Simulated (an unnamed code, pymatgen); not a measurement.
# Powder indexing, worked

The list is the powder pattern of one crystalline phase, taken with neutrons of λ = 1.622 Å. Its formula is CuWN2.

The pattern is calculated, not measured: kinematic powder neutron diffraction, constant wavelength, bound coherent scattering lengths of natural elements, Lorentz factor 1/(sin² θ cos θ), nuclear scattering alone (pymatgen; isotropic B of 0.32 Å² (W), 0.47 Å² (Cu) and 0.86 Å² (N)). In this Laue class inequivalent planes fall at the same angle; a line is named by one strong member, which may differ between radiations. Listed are lines of intensity 0.1 or more between 10° and 80°.

```
2θ (°)   d (Å)      I
15.412  6.0482    6.7
31.112  3.0241    0.4
37.618  2.5154   92.1
38.729  2.4459   90.3
42.932  2.2162    1.6
45.876  2.0809   49.0
47.440  2.0161   22.0
53.108  1.8142    0.4
57.290  1.6918   53.0
64.872  1.5121    9.7
66.638  1.4764  100.0
67.152  1.4664   99.3
69.370  1.4251    2.1
71.782  1.3834   24.3
75.851  1.3195    0.2
79.608  1.2669   23.7
```

Q: What are the crystal system, the lattice parameters and the possible space groups?

A cell with hexagonal axes accounts for every line: 1/d² = 4(h² + hk + k²)/(3a²) + l²/c². Least squares over the listed lines gives 4/(3a²) = 0.155008 and 1/c² = 0.003037 Å⁻².

```
2θ (°)  1/d² obs     hkl  1/d² calc
15.412   0.02734     003    0.02734
31.112   0.10935     006    0.10935
37.618   0.15805     101    0.15805
38.729   0.16716     012    0.16716
42.932   0.20361     104    0.20361
45.876   0.23094     015    0.23094
47.440   0.24603     009    0.24603
53.108   0.30385     107    0.30384
57.290   0.34940     018    0.34940
64.872   0.43739  0 0 12    0.43739
66.638   0.45875  1 0 10    0.45875
67.152   0.46502     110    0.46503
69.370   0.49236     113    0.49236
71.782   0.52254  0 1 11    0.52254
75.851   0.57437     116    0.57437
79.608   0.62307     021    0.62307
```

Cell: a = 2.9329 Å, c = 18.1446 Å; volume 135.2 Å³.

All indices obey -h+k+l=3n, so the lattice is rhombohedrally centred (R). The space group sets no further condition on zones or rows. Absences alone leave R3, R-3, R32, R3m and R-3m; intensities must choose among them.

In the model, 3 formula units of CuWN2 fill the cell, 11.3 Å³ a site, density 10.15 g/cm³.

Structure used (CuWN₂, R-3m (no. 166)):

| site | atom | x | y | z |
| --- | --- | --- | --- | --- |
| 3b | W | 2/3 | 1/3 | 5/6 |
| 3a | Cu | 0 | 0 | 0 |
| 6c | N | 0 | 0 | 0.8984 |

The structure is made up (other elements in a known structure type) and was relaxed with DFT (PBEsol) in that symmetry; it need not be stable.

What the underlying runs cost (CuWN2), all on 4 threads of Intel Xeon Platinum 8259CL at 2.50GHz (Skylake/Cascade Lake), shared host:

| program | run | level | atoms | k-mesh | cutoff | wall time |
| --- | --- | --- | --- | --- | --- | --- |
| pymatgen | neutron powder pattern | – | – | – | – | 3.4 s |
| unnamed code | cell relaxation | PBEsol, spin-polarised | 4 | 9×9×9 | 420 eV | 61 s |

[Logs are printed without paths, hosts, clocks, repeated set-up lines and the standing remarks that a program may print on its own settings, such as how far it seeks lower states.]

[A formula made up here can match a known compound.]
